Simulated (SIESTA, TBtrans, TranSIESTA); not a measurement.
# Transport through Pt chain with one bond drawn out by 2.0 Å, part 2 of 2

Wanted: T(E) and the current-voltage curve of Pt chain with one bond drawn out by 2.0 Å. The current runs along the third cell vector; the first and last atoms are layers of the leads.

SIESTA 5.4.2, TranSIESTA 5.4.2 and TBtrans 5.4.2; LDA, numerical atomic orbitals (DZP), PseudoDojo norm-conserving files converted to PSML; Green functions with half-infinite leads (the session's first sound run).

So far, transmission at the Fermi level: step 4 (T(E) at 0 V) 0.183; step 6 (bias 0.1 V) 0.183; step 8 (bias 0.2 V) 0.182.

## 10. Transmission and current under bias, case first run, bias 0.4 V

This step: LDA, numerical atomic orbitals (DZP), PseudoDojo norm-conserving files converted to PSML; open system by non-equilibrium Green functions (TBtrans 5.4.2).

File TBT.fdf:

```
TS.Voltage 0.4 eV
%block TBT.k
  1 0 0 0.0
  0 1 0 0.0
  0 0 1 0.0
%endblock TBT.k
%block TBT.Contour.line
  from -2.0125 eV to 2.0125 eV
  delta 0.025 eV
  method mid-rule
%endblock TBT.Contour.line
TBT.T.Bulk true
TBT.DOS.Gf true
TBT.T.Eig 3
TBT.Elecs.Eta 0.0001 eV
TBT.DOS.A true
TBT.Current.Orb true
%include DEV.fdf
```

Run with:

```
> OMP_NUM_THREADS=1 mpirun -n 4 tbtrans TBT.fdf > main.tbt0.4.out
```

Wall time 2.4 s (4 MPI ranks of Arm Neoverse V2, shared host); peak memory 0.2 GiB.

One spin; bias 0.4 V. Transmission against energy, zero at the mean Fermi level:

energy (eV), transmission and a bar:
```
   -2.000      0.021 
   -1.800      0.031 #
   -1.600      0.042 ##
   -1.400      0.067 ####
   -1.200      0.081 ######
   -1.000      0.091 #######
   -0.800      0.103 ########
   -0.600      0.118 #########
   -0.400      0.137 ###########
   -0.200      0.158 #############
    0.000      0.180 ###############
    0.200      0.196 #################
    0.400      0.212 ##################
    0.600      0.222 ###################
    0.800      0.233 ####################
    1.000      0.244 #####################
    1.200      0.258 #######################
    1.400      0.273 ########################
    1.600      0.290 ##########################
    1.800      0.310 ############################
    2.000      0.333 ##############################
```

The current is 5.54 μA for both spins, so I/V is 0.179 G0. TBtrans prints one spin, half of that.

## 11. Transmission and current under bias, case first run, bias 0.7 V

The self-consistent run for this step, of the same form as before, is left out; it ended after 19 cycles with 0.030 electron out of balance.

TBT.fdf: that of step 10 with these lines changed.

```diff
@@ -1,2 +1,2 @@
-TS.Voltage 0.4 eV
+TS.Voltage 0.7 eV
 %block TBT.k
```

Run with:

```
> OMP_NUM_THREADS=1 mpirun -n 4 tbtrans TBT.fdf > main.tbt0.7.out
```

It took 2.5 s on 4 MPI ranks; peak memory 0.2 GiB.

One spin; bias 0.7 V. Transmission against energy, zero at the mean Fermi level:

energy (eV), transmission and a bar:
```
   -2.000      0.022 
   -1.800      0.034 #
   -1.600      0.042 ##
   -1.400      0.050 ###
   -1.200      0.083 ######
   -1.000      0.093 #######
   -0.800      0.104 ########
   -0.600      0.119 #########
   -0.400      0.136 ###########
   -0.200      0.156 #############
    0.000      0.172 ##############
    0.200      0.191 ################
    0.400      0.206 ##################
    0.600      0.221 ###################
    0.800      0.234 ####################
    1.000      0.246 ######################
    1.200      0.259 #######################
    1.400      0.274 ########################
    1.600      0.291 ##########################
    1.800      0.311 ############################
    2.000      0.334 ##############################
```

The current is 9.39 μA for both spins, so I/V is 0.173 G0. TBtrans prints one spin, half of that. By hand: Landauer's sum over the window from -0.35 to 0.35 eV: T at five even points is 0.141, 0.158, 0.172, 0.189, 0.203, Simpson's rule gives a mean of 0.173, and I ≈ 77.48 µS × 0.173 × 0.7 V = 9.39 μA, with sharp Fermi edges.

## 12. Current against voltage, case first run

This step: LDA, numerical atomic orbitals (DZP), PseudoDojo norm-conserving files converted to PSML; open system by non-equilibrium Green functions (SIESTA post-processed).

The currents of all voltages are gathered, beside the estimate that a fixed zero-bias T(E) would give.

Current through one cell, both spins against bias:

```tsv
bias (V)	self-consistent (μA)	from the zero-bias transmission (μA)
0.000	0	0
0.100	1.41	1.42
0.200	2.82	2.83
0.400	5.54	5.64
0.700	9.39	9.80
```

## 13. Self-consistent junction under bias, case bias reversed, bias -0.1 V

This step: LDA, numerical atomic orbitals (DZP), PseudoDojo norm-conserving files converted to PSML; open system by non-equilibrium Green functions (TranSIESTA 5.4.2).

The bias is reversed, starting again from a zero-bias density: -0.1 V.

File DEV.fdf:

```
SystemLabel DEV
NumberOfAtoms 12
NumberOfSpecies 1
%block ChemicalSpeciesLabel
  1 78 Pt
%endblock ChemicalSpeciesLabel
LatticeConstant 1.0 Ang
%block LatticeVectors
  9.000000 0.000000 0.000000
  0.000000 9.000000 0.000000
  0.000000 0.000000 30.800000
%endblock LatticeVectors
AtomicCoordinatesFormat Ang
%block AtomicCoordinatesAndAtomicSpecies
  4.500000 4.500000 1.200000 1
  4.500000 4.500000 3.600000 1
  4.500000 4.500000 6.000000 1
  4.500000 4.500000 8.400000 1
  4.500000 4.500000 10.800000 1
  4.500000 4.500000 13.200000 1
  4.500000 4.500000 17.600000 1
  4.500000 4.500000 20.000000 1
  4.500000 4.500000 22.400000 1
  4.500000 4.500000 24.800000 1
  4.500000 4.500000 27.200000 1
  4.500000 4.500000 29.600000 1
%endblock AtomicCoordinatesAndAtomicSpecies
XC.Functional LDA
XC.Authors PW92
PAO.BasisSize DZP
PAO.EnergyShift 0.01 Ry
PAO.SplitNorm 0.15
Mesh.Cutoff 300 Ry
ElectronicTemperature 300 K
Spin non-polarized
MaxSCFIterations 120
SCF.MustConverge true
SCF.DM.Tolerance 0.002
SCF.H.Tolerance 0.03 eV
TS.SCF.DM.Tolerance 0.0001
TS.SCF.H.Tolerance 3.675e-04 Ry
SCF.Mixer.Method Pulay
SCF.Mixer.Weight 0.1
SCF.Mixer.History 4
WriteMullikenPop 1
%block kgrid.MonkhorstPack
  1 0 0 0.0
  0 1 0 0.0
  0 0 5 0.0
%endblock kgrid.MonkhorstPack
%block TS.Elecs
  Left
  Right
%endblock TS.Elecs
%block TS.Elec.Left
  HS ELEC.TSHS
  DM-init bulk
  chemical-potential Left
  semi-inf-direction -A3
  electrode-position 1
  bulk true
  Eta 0.0001 eV
  Out-of-core true
  tbt.Out-of-core false
%endblock TS.Elec.Left
%block TS.Elec.Right
  HS ELEC.TSHS
  DM-init bulk
  chemical-potential Right
  semi-inf-direction +A3
  electrode-position end -1
  bulk true
  Eta 0.0001 eV
  Out-of-core true
  tbt.Out-of-core false
%endblock TS.Elec.Right
%block TS.ChemPots
  Left
  Right
%endblock TS.ChemPots
%block TS.ChemPot.Left
  mu V/2
  contour.eq
    begin
      C-Left
      T-Left
    end
%endblock TS.ChemPot.Left
%block TS.Contour.C-Left
  part circle
  from -120.0 eV + V/2 to -10 kT + V/2
  points 40
  method g-legendre
%endblock TS.Contour.C-Left
%block TS.Contour.T-Left
  part tail
  from prev to inf
  points 10
  method g-fermi
%endblock TS.Contour.T-Left
%block TS.ChemPot.Right
  mu -V/2
  contour.eq
    begin
      C-Right
      T-Right
    end
%endblock TS.ChemPot.Right
%block TS.Contour.C-Right
  part circle
  from -120.0 eV - V/2 to -10 kT - V/2
  points 40
  method g-legendre
%endblock TS.Contour.C-Right
%block TS.Contour.T-Right
  part tail
  from prev to inf
  points 10
  method g-fermi
%endblock TS.Contour.T-Right
TS.Elecs.Neglect.Principal true
TS.Contours.Eq.Pole 2.5 eV
%block TS.Contours.nEq
  neq
%endblock TS.Contours.nEq
%block TS.Contour.nEq.neq
  part line
  from -|V|/2 - 5 kT to |V|/2 + 5 kT
  delta 0.02 eV
  method mid-rule
%endblock TS.Contour.nEq.neq
SaveElectrostaticPotential true
DM.UseSaveDM true
SolutionMethod transiesta
TS.Voltage -0.1 eV
TS.SCF.dQ.Converge false
TS.Contours.nEq.Eta 0.005 eV
```

Run with:

```
> OMP_NUM_THREADS=1 mpirun -n 4 siesta DEV.fdf > reverse.scf-0.1.out
```

It took 8.2 s on 4 MPI ranks; peak memory 0.93 GiB.

Electrostatic, mean over the points within 1.5 Å of the atoms' projections. The potential energy less that at 0 V, bias -0.1 V by z:

z (Å), potential energy less that at 0 V, bias -0.1 V (eV) and a bar from the least value:
```
        0    -0.0500 
        1    -0.0491 
        2    -0.0482 #
        3    -0.0473 #
        4    -0.0465 #
        5    -0.0457 #
        6    -0.0451 #
        7    -0.0451 #
        8    -0.0463 #
        9    -0.0478 #
       10    -0.0474 #
       11    -0.0417 ##
       12    -0.0407 ###
       13    -0.0479 #
       14    -0.0419 ##
       15    -0.0119 ###########
       16     0.0249 ######################
       17     0.0511 ##############################
       18     0.0518 ##############################
       19     0.0438 ############################
       20     0.0465 ############################
       21     0.0502 ##############################
       22     0.0495 #############################
       23     0.0473 #############################
       24     0.0462 ############################
       25     0.0461 ############################
       26     0.0466 ############################
       27     0.0473 #############################
       28     0.0480 #############################
       29     0.0488 #############################
       30     0.0497 #############################
```

The open region is not held to a fixed charge; it ends 0.030 electron under neutrality, which is small.

## 14. Transmission and current under bias, case bias reversed, bias -0.1 V

This step: LDA, numerical atomic orbitals (DZP), PseudoDojo norm-conserving files converted to PSML; open system by non-equilibrium Green functions (TBtrans 5.4.2).

TBT.fdf: that of step 11 with these lines changed.

```diff
@@ -1,2 +1,2 @@
-TS.Voltage 0.7 eV
+TS.Voltage -0.1 eV
 %block TBT.k
```

Run with:

```
> OMP_NUM_THREADS=1 mpirun -n 4 tbtrans TBT.fdf > reverse.tbt-0.1.out
```

Wall time 2.4 s (4 MPI ranks); peak memory 0.21 GiB.

One spin; bias -0.1 V. Table of transmission by energy, zero at the mean Fermi level:

```tsv
energy (eV)	transmission
-2.000	0.0209
-1.900	0.0228
-1.800	0.0252
-1.700	0.0289
-1.600	0.0436
-1.500	0.0637
-1.400	0.0700
-1.300	0.0748
-1.200	0.0796
-1.100	0.0847
-1.000	0.0903
-0.900	0.0964
-0.800	0.103
-0.700	0.110
-0.600	0.118
-0.500	0.127
-0.400	0.137
-0.300	0.147
-0.200	0.159
-0.100	0.171
0.000	0.183
0.100	0.194
0.200	0.203
0.300	0.207
0.400	0.214
0.500	0.219
0.600	0.224
0.700	0.227
0.800	0.232
0.900	0.238
1.000	0.244
1.100	0.250
1.200	0.257
1.300	0.264
1.400	0.272
1.500	0.281
1.600	0.290
1.700	0.300
1.800	0.310
1.900	0.321
2.000	0.333
```

The current is -1.41 μA for both spins, so I/V is 0.183 G0. TBtrans prints one spin, half of that. By hand: Landauer's sum over the window from -0.05 to 0.05 eV: T at five even points is 0.177, 0.180, 0.183, 0.186, 0.188, Simpson's rule gives a mean of 0.183, and I ≈ 77.48 µS × 0.183 × -0.1 V = -1.42 μA, with sharp Fermi edges.

## 15. Transmission and current under bias, case bias reversed, bias -0.2 V

The self-consistent run for this step, of the same form as before, is left out; it ended after 15 cycles with 0.03 electron out of balance.

TBT.fdf: that of step 14 with these lines changed.

```diff
@@ -1,2 +1,2 @@
-TS.Voltage -0.1 eV
+TS.Voltage -0.2 eV
 %block TBT.k
```

Run with:

```
> OMP_NUM_THREADS=1 mpirun -n 4 tbtrans TBT.fdf > reverse.tbt-0.2.out
```

Elapsed: 2.5 s, on 4 MPI ranks; peak memory 0.21 GiB.

One spin; bias -0.2 V. Transmission against energy, zero at the mean Fermi level:

energy (eV), transmission and a bar:
```
   -2.000      0.021 
   -1.900      0.023 
   -1.800      0.025 
   -1.700      0.035 #
   -1.600      0.043 ##
   -1.500      0.061 ####
   -1.400      0.070 #####
   -1.300      0.075 #####
   -1.200      0.080 ######
   -1.100      0.085 ######
   -1.000      0.091 #######
   -0.900      0.097 #######
   -0.800      0.103 ########
   -0.700      0.110 #########
   -0.600      0.118 #########
   -0.500      0.127 ##########
   -0.400      0.137 ###########
   -0.300      0.147 ############
   -0.200      0.159 #############
   -0.100      0.170 ##############
    0.000      0.182 ################
    0.100      0.193 #################
    0.200      0.201 #################
    0.300      0.207 ##################
    0.400      0.214 ###################
    0.500      0.219 ###################
    0.600      0.224 ###################
    0.700      0.227 ####################
    0.800      0.232 ####################
    0.900      0.238 #####################
    1.000      0.244 #####################
    1.100      0.250 ######################
    1.200      0.257 #######################
    1.300      0.265 #######################
    1.400      0.272 ########################
    1.500      0.281 #########################
    1.600      0.290 ##########################
    1.700      0.300 ###########################
    1.800      0.310 ############################
    1.900      0.321 #############################
    2.000      0.333 ##############################
```

The current is -2.82 μA for both spins, so I/V is 0.182 G0. TBtrans prints one spin, half of that.

## 16. Self-consistent junction under bias, case bias reversed, bias -0.4 V

This step: LDA, numerical atomic orbitals (DZP), PseudoDojo norm-conserving files converted to PSML; open system by non-equilibrium Green functions (TranSIESTA 5.4.2).

The bias moves on to -0.4 V from the last converged density.

DEV.fdf: that of step 13 with these lines changed.

```diff
@@ -134,3 +134,3 @@
 SolutionMethod transiesta
-TS.Voltage -0.1 eV
+TS.Voltage -0.4 eV
 TS.SCF.dQ.Converge false
```

Run with:

```
> OMP_NUM_THREADS=1 mpirun -n 4 siesta DEV.fdf > reverse.scf-0.4.out
```

Wall time 8.5 s (4 MPI ranks); peak memory 1 GiB.

Electrostatic, mean over the points within 1.5 Å of the atoms' projections. Table of potential energy less that at 0 V, bias -0.4 V by z:

```tsv
z (Å)	potential energy less that at 0 V, bias -0.4 V (eV)
0	-0.200
1	-0.197
2	-0.194
3	-0.190
4	-0.188
5	-0.185
6	-0.184
7	-0.184
8	-0.190
9	-0.198
10	-0.198
11	-0.179
12	-0.175
13	-0.208
14	-0.182
15	-0.0589
16	0.0903
17	0.197
18	0.203
19	0.172
20	0.184
21	0.199
22	0.196
23	0.188
24	0.184
25	0.184
26	0.186
27	0.189
28	0.192
29	0.195
30	0.199
```

The open region is not held to a fixed charge; it ends 0.030 electron under neutrality, which can shift levels.

## 17. Transmission and current under bias, case bias reversed, bias -0.4 V

This step: LDA, numerical atomic orbitals (DZP), PseudoDojo norm-conserving files converted to PSML; open system by non-equilibrium Green functions (TBtrans 5.4.2).

TBT.fdf: that of step 15 with these lines changed.

```diff
@@ -1,2 +1,2 @@
-TS.Voltage -0.2 eV
+TS.Voltage -0.4 eV
 %block TBT.k
```

Run with:

```
> OMP_NUM_THREADS=1 mpirun -n 4 tbtrans TBT.fdf > reverse.tbt-0.4.out
```

Wall time 2.4 s (4 MPI ranks); peak memory 0.21 GiB.

One spin; bias -0.4 V. The transmission by energy, zero at the mean Fermi level:

energy (eV), transmission and a bar:
```
   -2.000      0.021 
   -1.900      0.023 
   -1.800      0.031 #
   -1.700      0.038 ##
   -1.600      0.042 ##
   -1.500      0.047 ###
   -1.400      0.067 ####
   -1.300      0.076 #####
   -1.200      0.081 ######
   -1.100      0.086 ######
   -1.000      0.091 #######
   -0.900      0.097 #######
   -0.800      0.104 ########
   -0.700      0.111 #########
   -0.600      0.119 #########
   -0.500      0.127 ##########
   -0.400      0.137 ###########
   -0.300      0.147 ############
   -0.200      0.158 #############
   -0.100      0.169 ##############
    0.000      0.180 ###############
    0.100      0.189 ################
    0.200      0.196 #################
    0.300      0.205 ##################
    0.400      0.212 ##################
    0.500      0.218 ###################
    0.600      0.222 ###################
    0.700      0.227 ####################
    0.800      0.233 ####################
    0.900      0.239 #####################
    1.000      0.245 #####################
    1.100      0.251 ######################
    1.200      0.258 #######################
    1.300      0.265 #######################
    1.400      0.273 ########################
    1.500      0.281 #########################
    1.600      0.290 ##########################
    1.700      0.300 ###########################
    1.800      0.310 ############################
    1.900      0.321 #############################
    2.000      0.333 ##############################
```

The current is -5.54 μA for both spins, so I/V is 0.179 G0. TBtrans prints one spin, half of that.

## 18. The series together

The runs compared:

```tsv
bias (V)	current (A, both spins)
-0.4	-5.54e-6
-0.2	-2.82e-6
-0.1	-1.41e-6
0.1	1.41e-6
0.2	2.82e-6
0.4	5.54e-6
0.7	9.39e-6
```

The runs together. Transmission against energy, zero at the mean Fermi level:

```tsv
energy (eV)	-0.4 = 0.4	-0.2 = 0.2	-0.1	0.7
-2.000	0.0211	0.0210	0.0209	0.0217
-1.800	0.0314	0.0254	0.0252	0.0344
-1.600	0.0422	0.0431	0.0436	0.0415
-1.400	0.0668	0.0700	0.0700	0.0501
-1.200	0.0809	0.0799	0.0796	0.0835
-1.000	0.0911	0.0905	0.0903	0.0930
-0.800	0.104	0.103	0.103	0.104
-0.600	0.119	0.118	0.118	0.119
-0.400	0.137	0.137	0.137	0.136
-0.200	0.158	0.159	0.159	0.156
0.000	0.180	0.182	0.183	0.172
0.200	0.196	0.201	0.203	0.191
0.400	0.212	0.214	0.214	0.206
0.600	0.222	0.224	0.224	0.221
0.800	0.233	0.232	0.232	0.234
1.000	0.245	0.244	0.244	0.246
1.200	0.258	0.257	0.257	0.259
1.400	0.273	0.272	0.272	0.274
1.600	0.290	0.290	0.290	0.291
1.800	0.310	0.310	0.310	0.311
2.000	0.333	0.333	0.333	0.334
```

## 19. The I-V curve, case bias reversed

This step: LDA, numerical atomic orbitals (DZP), PseudoDojo norm-conserving files converted to PSML; open system by non-equilibrium Green functions (SIESTA post-processed).

The current through one cell, both spins by bias:

```tsv
bias (V)	self-consistent (μA)	from the zero-bias transmission (μA)
0.000	0	0
-0.100	-1.41	-1.42
-0.200	-2.82	-2.83
-0.400	-5.54	-5.64
```

## 20. Results

```json
{
  "conductance, first run": "0.183 G₀",
  "current at 0.7 V, first run": "9.39 μA",
  "current at -0.4 V, bias reversed": "-5.54 μA"
}
```

**Reading.** The junction conducts 0.183 G0 at zero bias and carries 9.39 μA at 0.7 V. At ±0.4 V the two polarities carry the same current, as the symmetry of the junction demands. The junction passes 4.6 % of what the lead's channels allow. At 0.7 V the self-consistent current is 0.96 times what the zero-bias transmission gives. The geometry stands as built, unrelaxed; at zero bias the first case bears forces up to 1.8 eV/Å on atoms away from the electrode layers. No spin polarisation was allowed, although thin structures of Pt can carry moments. The leads are evenly spaced chains of single atoms, an idealisation: real ones can dimerise or buckle, and some carry moments. Spin-orbit coupling is left out. Of the session's 22 records, 5 are not shown: repeated electrode runs and relaxations, cycles of the same form as earlier ones, some side tests of settings, or summaries that rest on unsound runs.

[Logs are printed without paths, hosts, clocks, repeated set-up lines and the standing remarks that a program may print on its own settings, such as how far it seeks lower states.]

[Hosts, paths, dates, database ids (printed as entryN), source tags and the programs' standing remarks are cut or masked in the printed files.]
